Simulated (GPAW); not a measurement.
**Collinear magnetic orders of 1 ML Cr on Cu(111), hcp site, 2 substrate layers with GPAW**

Aim: find out whether 1 ML Cr on Cu(111), hcp site, 2 substrate layers carries moments, and which collinear order costs least.

Calculated with GPAW 26.7.0; PBE; plane waves with GPAW's PAW setups, scalar-relativistic.

## 1. The starting structure

The cell holds 3 atoms: 2 Cu and 1 Cr. Its edges and angles: a = 2.556 Å, b = 2.556 Å, c = 18.177 Å, α = 90.0°, β = 90.0°, γ = 120.0°. pseudomorphic film on the substrate's lattice, hard-sphere layer spacings, unrelaxed, 14 A of vacuum. Vacuum lies along c.

Coordinates:

```
Cu Cr
1.0
     2.55619    0.00000    0.00000
    -1.27810    2.21373    0.00000
     0.00000    0.00000   18.17657
Cu Cr
2 1
Direct
  0.00000 0.00000 0.38511
  0.66667 0.33333 0.49994
  0.00000 0.00000 0.61489
```

## 2. Run 1 (ferro +)

Parallel moments need no larger cell; this start tests for a ferromagnetic state only.

The input, order1.py:

```python
import json
import numpy as np
from ase import Atoms
from ase.parallel import paropen, parprint
from gpaw import GPAW

atoms = Atoms(['Cu', 'Cu', 'Cr'],
    cell=[[2.556191, 0.0, 0.0],
         [-1.278096, 2.213726, 0.0],
         [0.0, 0.0, 18.176575]],
    scaled_positions=[[0.0, 0.0, 0.385111],
         [0.666667, 0.333333, 0.499936],
         [0.0, 0.0, 0.614889]],
    pbc=True,
    magmoms=[0.0, 0.0, 2.5])
atoms.calc = GPAW(mode={'name': 'pw', 'ecut': 550},
    xc='PBE',
    kpts={'size': (12, 12, 1), 'gamma': True},
    occupations={'name': 'fermi-dirac', 'width': 0.1},
    convergence={'density': 1e-05, 'energy': 1e-05},
    maxiter=200,
    symmetry={'tolerance': 1e-4},
    txt='order1.txt')
e = atoms.get_potential_energy(force_consistent=True)
res = {'free_energy': e, 'energy_sigma0': atoms.get_potential_energy(), 'fermi_energy': atoms.calc.get_fermi_level()}
res['moments'] = atoms.get_magnetic_moments().tolist()
res['total'] = atoms.get_magnetic_moment()
parprint('site moments (muB):', np.round(res['moments'], 3))
parprint(f"total moment: {res['total']:.3f} muB")
parprint(f'free energy: {e:.6f} eV')
atoms.calc.write('order1.gpw')
with paropen('results.json', 'w') as f:
    json.dump(res, f)
```

Launch:

```bash
$ OMP_NUM_THREADS=1 mpirun -n 2 gpaw python order1.py > order1.log
```

Numbers of over 12 decimals in the logs are rounded to 6 here.

The log of the run:

```text
site moments (muB): [-0. -0. -0.]
total moment: -0.000 muB
free energy: -14.688298 eV

--- order1.txt ---
Input parameters:
  mode=PW(ecut=550),
  convergence={'density': 1e-05, 'energy': 1e-05},
  kpts=MonkhorstPack(size=(12, 12, 1), gamma=True),
  maxiter=200,
  occupations=Occupations(name='fermi-dirac', width=0.1),
  symmetry=Symmetry(tolerance=0.0001),
  xc=XC(name='PBE')

Diagonalizing LCAO Hamiltonian
Converting LCAO to pw mode

       Cr

           Cu

       Cu

Atoms  # Å, Bohr magnetons
|   | symbol |        x |        y |         z |    initial magnetic moments |
|---|--------|----------|----------|-----------|-----------------------------|
| 0 |     Cu | 0.000000 | 0.000000 |  6.999999 | ( 0.0000,  0.0000,  0.0000) |
| 1 |     Cu | 1.278097 | 0.737908 |  9.087124 | ( 0.0000,  0.0000,  0.0000) |
| 2 |     Cr | 0.000000 | 0.000000 | 11.176576 | ( 0.0000,  0.0000,  2.5000) |

Unit cell  # Å
| periodic |         x |        y |         z |   lengths |     angles |
|----------|-----------|----------|-----------|-----------|------------|
|      yes |  2.556191 | 0.000000 |  0.000000 |  2.556191 |  90.000000 |
|      yes | -1.278096 | 2.213726 |  0.000000 |  2.556191 |  90.000000 |
|      yes |  0.000000 | 0.000000 | 18.176575 | 18.176575 | 120.000014 |

Number of symmetries: 6

BZ-sampling:
  Number of BZ points: 144
  Number of IBZ points: 19

  Monkhorst-Pack size: [12, 12, 1]
  Monkhorst-Pack shift: [0.041667, 0.041667, 0.0]

K-points  # in reciprocal-cell coordinates
|     |                                coordinates |     weight |
|-----|--------------------------------------------|------------|
|   0 | ( -0.00000000,  -0.00000000,   0.00000000) | 0.00694444 |
|   1 | (  0.08333333,  -0.00000000,   0.00000000) | 0.04166667 |
|   2 | (  0.16666667,  -0.08333333,   0.00000000) | 0.04166667 |
|   3 | (  0.16666667,  -0.00000000,   0.00000000) | 0.04166667 |
|   4 | (  0.25000000,  -0.08333333,   0.00000000) | 0.08333333 |
|   5 | (  0.25000000,  -0.00000000,   0.00000000) | 0.04166667 |
|   6 | (  0.33333333,  -0.16666667,   0.00000000) | 0.04166667 |
|   7 | (  0.33333333,  -0.08333333,   0.00000000) | 0.08333333 |
|   8 | (  0.33333333,  -0.00000000,   0.00000000) | 0.04166667 |
|   9 | (  0.33333333,   0.33333333,   0.00000000) | 0.01388889 |
| ... |                                            |            |
|  18 | (  0.50000000,   0.50000000,   0.00000000) | 0.02083333 |

Plane wave coefficients: 3075
Cutoff: 550.0 eV

Spin-components: 2 (collinear spins)
Bands:           23
Projectors:      18
Spin-degeneracy: 1
Datatype:        complex128

Parallelization:
  kpt:    2
  domain: 1
  band:   1

Density:
  Valence electrons: 28.0
  Components: 2
  Grid points: [ 14  14 100]
  Charge: 0.0  # |e|

Potential:
  Grid points: [ 14  14 100]

species:
  Cu:
    name:    Copper
    Z:       29.0
    valence: 11
    core:    18
    charge:  0.0  # [|e|]
    compensation charges:
      type: gauss
      rc: 0.33  # [Å]
      lmax: 2
    cutoffs:
      filter: 2.06  # [Å]
      core: 2.43  # [Å]
    projectors
    | kind |    occ | energy [eV] | rcut [Å] |
    |------|--------|-------------|----------|
    |   4s |  1.000 |      -4.609 |    1.164 |
    |   4p |  0.000 |      -0.698 |    1.164 |
    |   3d | 10.000 |      -5.039 |    1.058 |
    |    s |        |      22.603 |    1.164 |
    |    p |        |      26.513 |    1.164 |
    |    d |        |      22.172 |    1.058 |

    Using partial waves for Cu as LCAO basis

  Cr:
    name:    Chromium
    Z:       24.0
    valence: 6
    core:    18
    charge:  0.0  # [|e|]
    compensation charges:
      type: gauss
      rc: 0.35  # [Å]
      lmax: 2
    cutoffs:
      filter: 2.14  # [Å]
      core: 3.04  # [Å]
    projectors
    | kind |    occ | energy [eV] | rcut [Å] |
    |------|--------|-------------|----------|
    |   4s |  1.000 |      -4.007 |    1.164 |
    |   4p |  0.000 |      -0.989 |    1.217 |
    |   3d |  5.000 |      -2.913 |    1.111 |
    |    s |        |      23.205 |    1.164 |
    |    p |        |      26.223 |    1.217 |
    |    d |        |      24.299 |    1.111 |

    Using partial waves for Cr as LCAO basis

Reference energy: -118625.281132  # eV

eigensolver:
  PPCG
  Converge bands: occupied
  niter=2

density mixing:
  MSR1-Mixer
  Pratt-step length: 0.05
  Maximum mixing coefficient: 0.75
  Old densities: 10
  SVD Regularization: 0.005
  Good broyden scale: 1.0
  Trust region scale: 1.0
  Backstep threshold: 4.0
  History deletion threshold: 6.0
  Fourier metric: weight=20.0, sigma=0.015

occupation numbers:
  Fermi-Dirac:
    width: 0.1000  # eV

poisson solver:
  ecut: 4400.0  # eV

xc functional:
  name: PBE with 2 nearest neighbor stencil

convergence criteria:
- Maximum integral of absolute [dens]ity change: 1e-05 electrons / valence electron
- Maximum [total energy] change in last 3 cyles: 1e-05 eV / valence electron
- Maximum integral of absolute [eigenst]ate change: 4e-08 eV^2 / valence electron
maximum number of iterations: 200

SCF iterations
|iter     |      energy | eigst |  dens |  magmom |
|---------|-------------|-------|-------|---------|
|iter:   1|       0s |  -37.830091 | +0.35 |       |  +2.4885|
|iter:   2|       4s |  -70.267164 | +0.74 | -0.26 |  +2.3805|
|iter:   3|       7s |  -21.269817 | -0.07 | -0.30 |  +2.3449|
|iter:   4|      10s |  -15.670212 | -0.93 | -0.68 |  +2.3178|
|iter:   5|      13s |  -15.020118 | -1.41 | -0.95 |  +2.2669|
|iter:   6|      16s |  -14.878628 | -1.81 | -1.08 |  +2.1948|
|iter:   7|      20s |  -14.772292 | -1.86 | -1.19 |  +2.0693|
|iter:   8|      23s |  -14.636108 | -2.21 | -1.30 |  +1.9469|
|iter:   9|      26s |  -14.590762 | -2.31 | -1.50 |  +1.8206|
|iter:  10|      29s |  -14.612239 | -2.80 | -1.77 |  +1.7156|
[... 22 iterations left out ...]
|iter:  33|     102s |  -14.632699 | -3.62 | -2.85 |  +0.3699|
|iter:  34|     106s |  -14.636198 | -3.97 | -2.66 |  +0.2225|
|iter:  35|     109s |  -14.637824 | -4.21 | -2.78 |  +0.1214|
|iter:  36|     112s |  -14.638439 | -4.09 | -2.91 |  +0.0011|
|iter:  37|     115s |  -14.638405 | -5.25 | -3.64 |  +0.0299|
|iter:  38|     118s |  -14.638433c| -5.00 | -3.56 |  -0.0099|
|iter:  39|     121s |  -14.638436c| -5.74 | -3.95 |  +0.0073|
|iter:  40|     125s |  -14.638442c| -6.42 | -4.19 |  +0.0010|
|iter:  41|     128s |  -14.638441c| -7.08 | -4.74 |  -0.0003|
|iter:  42|     131s |  -14.638441c| -7.78c| -5.09c|  -0.0002|

Converged in 42 steps
Energy contributions relative to reference atoms: (reference = -118625.281132)

Energy contributions:
  Kinetic:         -44.943060
  Coulomb:          33.102966
  Zero:              0.257897
  External:          0.000000
  Xc:               -3.006388
  Entropy:          -0.099714
  Spinorbit:         0.000000
  ----------------------------
  Free energy:     -14.688298
  Extrapolated:    -14.638441

dipole moment: (-4.012557, -11.328810, -0.043857)  # |e|*Ang

Total magnetic moment: (0.000000, 0.000000, -0.000247)

Local magnetic moments
|        x |        y |         z |
|----------|----------|-----------|
| 0.000000 | 0.000000 | -0.000003 |  # Cu   0
| 0.000000 | 0.000000 | -0.000007 |  # Cu   1
| 0.000000 | 0.000000 | -0.000171 |  # Cr   2

Fermi level: -0.048
Eigenvalues  # (at kpt = [-0.000, -0.000, 0.000])
| band index |      eig [eV] | occ [0-1] |      eig [eV] | occ [0-1] |
|------------|---------------|-----------|---------------|-----------|
|          0 |        -8.488 |     1.000 |        -8.488 |     1.000 |
|        ... |               |           |               |           |
|          8 |        -2.390 |     1.000 |        -2.390 |     1.000 |
|          9 |        -2.390 |     1.000 |        -2.390 |     1.000 |
|         10 |        -2.188 |     1.000 |        -2.188 |     1.000 |
|         11 |        -1.773 |     1.000 |        -1.773 |     1.000 |
|         12 |        -1.773 |     1.000 |        -1.773 |     1.000 |
|         13 |        -0.838 |     1.000 |        -0.838 |     1.000 |
|         14 |        -0.115 |     0.661 |        -0.115 |     0.661 |
|         15 |        -0.115 |     0.660 |        -0.115 |     0.661 |
|         16 |         0.061 |     0.251 |         0.061 |     0.251 |
|         17 |         1.372 |     0.000 |         1.372 |     0.000 |
|         18 |         1.372 |     0.000 |         1.372 |     0.000 |
|         19 |         4.339 |     0.000 |         4.339 |     0.000 |
|         20 |         5.046 |     0.000 |         5.046 |     0.000 |
|         21 |         5.846 |     0.000 |         5.846 |     0.000 |
|         22 |         7.925 |     0.000 |         7.925 |     0.000 |

No gap
No difference between direct/indirect transitions
```

Run time: 2.3 min. Hardware: 2 MPI ranks of Arm Neoverse N1, shared host; peak memory 0.46 GiB.

Spin moment in the augmentation sphere by atom:

| atom | spin moment in the augmentation sphere (μB) |
| --- | --- |
| Cu1 | 0.0000 |
| Cu2 | 0.0000 |
| Cr3 | -0.0002 |

This step gave:

```
final state : non-magnetic
```

After 42 cycles the seed has died away: no moment is left.

(Continued in part 2 of 2.)

[Logs and program files are shortened in this print: banners, set-up blocks, solver, clock and traceback lines can be left out without a mark of their own.]

[Logs are printed without paths, hosts, clocks, repeated set-up lines and the standing remarks that a program may print on its own settings, such as how far it seeks lower states.]

[Hosts, paths, dates, database ids (printed as entryN), source tags and the programs' standing remarks are cut or masked in the printed files.]

[Where a cell is said to come from a database of computed structures, the database is the Materials Project.]
